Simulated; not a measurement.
Records of electronic-structure calculations.

```json
{"subject": "(SrO)2(LiCl)2 [001] superlattice, started as rocksalt type: from the cell to its phonons", "lattice_ang": [[2.5023, 2.5023, 0.0], [-2.5023, 2.5023, -0.0], [0.0, -0.0, 10.3172]], "atoms": [["Cl", 0.5, 0.5, 0.5116], ["Cl", 0.0, 1.0, 0.7384], ["Li", 1.0, 0.0, 0.4589], ["Li", 0.5, 0.5, 0.7911], ["O", 0.5, 0.5, 0.9986], ["O", 0.0, 1.0, 0.2514], ["Sr", 0.0, 1.0, 0.0051], ["Sr", 0.5, 0.5, 0.2449]], "method": "DFT LDA, scalar-relativistic, plane waves, PAW", "program": "unnamed code", "settings_of_one_run": "cutoff 420 eV, 8×8×2 k-mesh, fixed occupations", "cost": "4 runs, 41 s in all on 8 threads of AMD EPYC 9R45 (Zen 5), shared host (the runs of this entry)", "notes": "The structure was built from a prototype and need not be the compound’s stable phase. The starting cell was built on a prototype and not taken from a measurement, so the phase need not exist. With the macroscopic field of the longitudinal modes the top of the zone-centre spectrum lies at 475 cm⁻¹, against 352 cm⁻¹ without it. These are harmonic frequencies at zero temperature: anharmonic shifts, linewidths and thermal expansion are left out.", "results": {"space_group_after_relaxation_within_0p01_a": "P4/nmm", "volume_per_atom": "16.2 Å³", "gap_on_the_k_mesh": "3.55 eV", "highest_optical_mode_at_the_zone_centre_no_lo_to_term": "352 cm⁻¹", "top_of_the_zone_centre_spectrum_with_the_field": "475 cm⁻¹", "lowest_optical_zone_centre_mode": "69.8 cm⁻¹", "mean_high_frequency_dielectric_constant": "3.50", "mean_static_dielectric_constant": "19.0", "largest_born_charge_third_of_the_trace": "2.40 e", "imaginary_modes_at_gamma_the_only_wavevector_solved": "none"}}
```

[Logs are printed without paths, hosts, clocks, repeated set-up lines and the standing remarks that a program may print on its own settings, such as how far it seeks lower states.]

[Hosts, paths, dates, database ids (printed as entryN), source tags and the programs' standing remarks are cut or masked in the printed files.]
